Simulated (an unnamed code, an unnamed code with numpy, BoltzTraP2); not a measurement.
# Carriers in KAgH2 (invented, alpha-NaFeO2 type), part 3 of 4

How do electrons and holes move in KAgH2 (invented, alpha-NaFeO2 type)? Find the band edges, their curvature and the transport coefficients against doping.

unnamed code; DFT LDA, scalar-relativistic, plane waves, PAW.

So far. Step 6 (Bands over the whole zone): On this path the gap is indirect, 1.26 eV, with the valence top between T and H2 and the conduction bottom between H0 and L. The least direct gap is 1.37 eV. Step 9 (Curvature at the band edges): The refined gap is 1.138 eV, 86 meV under the value on the ground-state mesh, which misses an extremum.

## (10) Boltzmann transport at constant relaxation time

Boltzmann transport with one relaxation time: doping only moves the chemical potential, and τ drops out of the Seebeck and Hall coefficients.

This step: DFT LDA, scalar-relativistic, plane waves, PAW (unnamed code with numpy post-processing).

This step gave:

```yaml
hole_density_of_states_mass_at_300_k: 4.44 m_e, all valleys
electron_density_of_states_mass_at_300_k: 2.12 m_e, all valleys; rough where light
gap_used: 1.138 eV
```

Rigid bands, constant relaxation time; rows that the mesh does not resolve are left out; y agrees with x. Transport, by row, the first 40 of 48 rows:

```
T (K)  doping (cm^-3, + holes)  mu - E_VBM (eV)  S x (uV/K)  S z (uV/K)  sigma/tau x (1/(Ω m s))  sigma/tau z (1/(Ω m s))  kappa_e/tau x (W/(m K s))  kappa_e/tau z (W/(m K s))  S² sigma/tau x (W/(m K² s))  S² sigma/tau z (W/(m K² s))  R_H, B along z (cm³/C)  Lorenz number (1e-8 V²/K²)  conductivity mass (m_e)  minority/majority carriers  mean S with tau ~ 1/DOS (uV/K)
  300                 -1.00e21            1.262       -92.4       -98.1                  6.89e19                  1.68e19                    4.31e14                    1.11e14                      5.89e11                      1.61e11                -0.00495                         2.1                    0.547                    1.50e-22                           -57.9
  300                 -3.00e20            1.196      -157.2      -157.8                  2.27e19                  5.49e18                    1.48e14                    3.70e13                      5.61e11                      1.37e11                 -0.0149                        2.18                    0.499                    6.30e-21                           -82.2
  300                 -1.00e20            1.153        -228      -229.5                  7.93e18                  1.91e18                    5.19e13                    1.26e13                      4.12e11                      1.01e11                 -0.0426                        2.18                    0.476                    9.90e-20                            -149
  300                 -3.00e19            1.116      -321.1      -323.6                  2.43e18                  5.82e17                    1.57e13                    3.78e12                      2.50e11                      6.09e10                  -0.139                        2.16                    0.467                    1.40e-18                          -242.5
  300                 -1.00e19            1.086      -412.5      -415.4                  8.14e17                  1.95e17                    5.23e12                    1.26e12                      1.39e11                      3.36e10                  -0.416                        2.14                    0.464                    1.30e-17                            -334
  300                 -3.00e18            1.054      -515.1      -518.1                  2.45e17                  5.85e16                    1.57e12                    3.76e11                      6.49e10                      1.57e10                   -1.38                        2.14                    0.463                    1.50e-16                          -436.7
  300                 -1.00e18            1.026      -609.4      -612.5                  8.16e16                  1.95e16                    5.23e11                    1.25e11                      3.03e10                       7.31e9                   -4.15                        2.14                    0.463                    1.40e-15                            -531
  300                 -1.00e17           0.9659      -807.7      -810.7                  8.17e15                  1.95e15                    5.23e10                    1.25e10                       5.33e9                       1.28e9                   -41.4                        2.14                    0.462                    1.40e-13                          -729.3
  300                  1.00e17           0.2006       893.1       910.6                  5.41e15                  2.20e15                    2.89e10                    1.27e10                       4.32e9                       1.83e9                    29.8                         1.8                    0.649                    1.40e-13                           837.6
  300                  1.00e18           0.1411       694.7       712.2                  5.41e16                  2.20e16                    2.89e11                    1.27e11                      2.61e10                      1.12e10                    2.98                         1.8                    0.649                    1.40e-15                           639.2
  300                  3.00e18           0.1126       600.1       617.6                  1.62e17                  6.61e16                    8.66e11                    3.80e11                      5.85e10                      2.52e10                   0.994                         1.8                    0.649                    1.50e-16                           544.6
  300                  1.00e19           0.0812       496.6       514.1                  5.41e17                  2.20e17                    2.89e12                    1.27e12                      1.33e11                      5.82e10                   0.298                         1.8                    0.649                    1.40e-17                           441.3
  300                  3.00e19           0.0522       402.7       420.1                  1.62e18                  6.62e17                    8.67e12                    3.80e12                      2.63e11                      1.17e11                  0.0987                        1.81                     0.65                    1.50e-18                           347.7
  300                  1.00e20           0.0189       301.5       318.8                  5.36e18                  2.21e18                    2.89e13                    1.27e13                      4.87e11                      2.25e11                  0.0291                        1.82                    0.654                    1.20e-19                           247.8
  300                  3.00e20          -0.0156       213.6       230.3                  1.58e19                  6.69e18                    8.63e13                    3.79e13                      7.19e11                      3.55e11                 0.00927                        1.84                    0.664                    1.10e-20                           163.8
  300                  1.00e21          -0.0652         128       140.7                  4.94e19                  2.27e19                    2.77e14                    1.22e14                      8.09e11                      4.49e11                 0.00243                        1.86                    0.696                    4.80e-22                            95.9
  600                 -1.00e21             1.24      -149.7      -160.8                  6.46e19                  1.66e19                    6.89e14                    1.94e14                      1.45e12                      4.28e11                -0.00506                         1.8                     0.58                    2.90e-11                          -107.1
  600                 -3.00e20            1.151      -239.5      -248.4                  2.06e19                  5.15e18                    2.17e14                    6.02e13                      1.18e12                      3.18e11                 -0.0161                        1.78                    0.548                    5.40e-10                          -174.4
  600                 -1.00e20            1.086        -328      -336.3                  7.01e18                  1.74e18                    7.44e13                    2.04e13                      7.55e11                      1.97e11                 -0.0475                        1.79                    0.536                     5.70e-9                          -255.5
  600                 -3.00e19            1.021      -429.2      -437.3                  2.12e18                  5.26e17                    2.26e13                    6.18e12                      3.91e11                      1.01e11                  -0.157                        1.79                    0.531                     6.70e-8                          -354.2
  600                 -1.00e19           0.9633      -523.1      -531.1                  7.09e17                  1.76e17                    7.55e12                    2.06e12                      1.94e11                      4.96e10                   -0.47                        1.79                     0.53                     6.20e-7                          -447.4
  600                 -3.00e18           0.9007      -626.6      -634.6                  2.13e17                  5.28e16                    2.27e12                    6.21e11                      8.36e10                      2.13e10                   -1.57                         1.8                     0.53                     6.90e-6                          -550.6
  600                 -1.00e18           0.8438      -721.1        -729                  7.10e16                  1.76e16                    7.65e11                    2.11e11                      3.69e10                       9.35e9                    -4.7                        1.82                     0.53                     6.20e-5                          -645.1
  600                 -1.00e17           0.7251      -909.5      -909.7                  7.18e15                  1.78e15                    1.71e11                    6.42e10                       5.94e9                       1.48e9                   -46.2                         4.2                    0.527                      0.0062                          -838.8
  600                  1.00e17           0.4619       953.1       968.1                  4.79e15                  2.16e15                    1.84e11                    5.18e10                       4.35e9                       2.02e9                    22.8                        5.96                    0.725                      0.0062                           893.9
  600                  1.00e18           0.3431       776.4         782                  4.72e16                  2.13e16                    4.23e11                    1.62e11                      2.84e10                      1.30e10                     2.4                        1.45                    0.731                     6.20e-5                           739.9
  600                  3.00e18           0.2863         682       687.4                  1.41e17                  6.40e16                    1.23e12                    4.75e11                      6.58e10                      3.02e10                   0.801                        1.41                    0.731                     6.90e-6                           645.7
  600                  1.00e19           0.2239       578.3       583.7                  4.71e17                  2.13e17                    4.09e12                    1.58e12                      1.58e11                      7.26e10                    0.24                        1.41                    0.731                     6.20e-7                           542.1
  600                  3.00e19           0.1667       483.8       489.1                  1.41e18                  6.39e17                    1.23e13                    4.74e12                      3.31e11                      1.53e11                  0.0798                        1.41                    0.732                     6.80e-8                           447.9
  600                  1.00e20            0.103       380.6       385.5                  4.69e18                  2.13e18                    4.08e13                    1.58e13                      6.79e11                      3.16e11                  0.0237                        1.41                    0.735                     6.00e-9                           345.7
  600                  3.00e20           0.0421       287.4       291.1                  1.39e19                  6.36e18                    1.22e14                    4.70e13                      1.15e12                      5.40e11                  0.0077                        1.42                    0.742                    6.10e-10                           255.1
  600                  1.00e21          -0.0344         188       187.8                  4.46e19                  2.09e19                    4.05e14                    1.55e14                      1.58e12                      7.36e11                 0.00211                        1.46                    0.768                    4.20e-11                           163.7
  900                 -1.00e21            1.206      -186.8      -201.4                  6.01e19                  1.62e19                    8.46e14                    2.54e14                      2.10e12                      6.57e11                -0.00511                        1.59                     0.62                     2.50e-7                          -148.9
  900                 -3.00e20            1.091      -284.4      -298.1                  1.88e19                  4.96e18                    2.59e14                    7.72e13                      1.52e12                      4.40e11                 -0.0167                        1.55                    0.595                     3.70e-6                          -233.3
  900                 -1.00e20           0.9988      -376.7      -390.1                  6.37e18                  1.66e18                    8.77e13                    2.61e13                      9.04e11                      2.53e11                 -0.0498                        1.55                    0.587                     3.70e-5                            -321
  900                 -3.00e19           0.9031      -479.1        -492                  1.92e18                  5.01e17                    2.76e13                    8.40e12                      4.41e11                      1.21e11                  -0.165                        1.63                    0.584                     4.20e-4                          -421.9
  900                 -1.00e19           0.8175      -569.6      -579.8                  6.45e17                  1.68e17                    1.28e13                    4.42e12                      2.09e11                      5.66e10                  -0.491                        2.29                    0.582                      0.0038                          -513.6
  900                 -3.00e18           0.7267      -632.3      -616.2                  2.05e17                  5.45e16                    1.54e13                    6.44e12                      8.21e10                      2.07e10                    -1.5                         8.9                        -                       0.039                          -594.3
  900                 -1.00e18           0.6584      -532.4        -419                  9.55e16                  2.72e16                    2.84e13                    1.16e13                      2.71e10                       4.78e9                   -2.78                        34.9                        -                        0.23                          -572.9
  900                 -1.00e17           0.6072      -207.1         3.6                  6.70e16                  2.20e16                    3.96e13                    1.41e13                       2.87e9                       289000                    -2.6                        66.4                        -                        0.85                          -379.7
```

Mean of the diagonal. Seebeck coefficient against p-type doping:

```
p-type doping (cm^-3)  300 K (μV/K)  600 K (μV/K)  900 K (μV/K)
               1.0e17           899           958         -19.8
               1.0e18           700           778           411
               3.0e18           606           684           633
               1.0e19           502           580           605
               3.0e19           408           486           518
               1.0e20           307           382           415
               3.0e20           219           289           320
               1.0e21           132           188           217
```

Table of density of states by energy, zero at the valence-band maximum; read off at these points:

energy (eV), density of states (states/eV/cell) and a bar:
```
    -1.50       0.56 #######
    -1.40       0.58 #######
    -1.30       0.60 ########
    -1.20       0.63 ########
    -1.10       0.64 ########
    -1.00       0.63 ########
    -0.90       0.65 ########
    -0.80       0.68 #########
    -0.70       0.83 ###########
    -0.66       1.05 #############
    -0.60       1.08 ##############
    -0.50       2.27 #############################
    -0.48       2.35 ##############################
    -0.40       2.15 ############################
    -0.30       1.78 #######################
    -0.20       1.55 ####################
    -0.10       1.81 #######################
     0.00       0.08 #
     0.10       0.00 
     0.20       0.00 
     0.30       0.00 
     0.40       0.00 
     0.50       0.00 
     0.60       0.00 
     0.70       0.00 
     0.80       0.00 
     0.90       0.00 
     1.00       0.00 
     1.10       0.00 
     1.20       0.28 ####
     1.30       0.95 ############
     1.40       1.09 ##############
     1.50       1.64 #####################
     1.60       1.25 ################
     1.70       1.14 ###############
     1.80       1.09 ##############
     1.90       0.94 ############
     2.00       0.92 ############
     2.10       0.91 ############
     2.20       0.97 ############
     2.30       1.07 ##############
     2.40       1.19 ###############
     2.50       1.32 #################
     2.60       1.79 #######################
```

The hot, lightly doped rows show conduction by both carriers. Its onset is set by the gap, which a semilocal level does not get right.

Settings: bands on 18×18×18 points, 3241 star functions (5 a point), sums on 120×120×120; no shift of the gap.

The thermal density-of-states mass of electrons, 2.1 mₑ, agrees with 1.9 mₑ from the curvature and the valley count.

Wall times in the study that this comes from, which may hold more runs than are used here (unnamed code, LDA, KAgH2, 4 atoms, cutoff 420 eV), all on 2 threads of Arm Neoverse N1, shared host:

| run | k-mesh | dense mesh | runs | wall time |
| --- | --- | --- | --- | --- |
| SCF | 6×6×6 | – | 1 | 2.1 s |
| cell relaxation | 6×6×6 | – | 1 | 13 s |
| cell relaxation | 12×12×12 | – | 2 | 29 to 30 s each |
| SCF, dense-mesh levels and bands, from a saved state | 12×12×12 | 18×18×18 | 1 | 25 s |
| SCF and states at listed k-points, from a saved state | 12×12×12 | – | 3 | 9.9 to 16 s each |

(Continued in part 4 of 4.)

[Launcher and loader lines and one remark on files are left out of these logs.]

[Logs are printed without paths, hosts, clocks, repeated set-up lines and the standing remarks that a program may print on its own settings, such as how far it seeks lower states.]

[Hosts, paths, dates, database ids (printed as entryN), source tags and the programs' standing remarks are cut or masked in the printed files.]
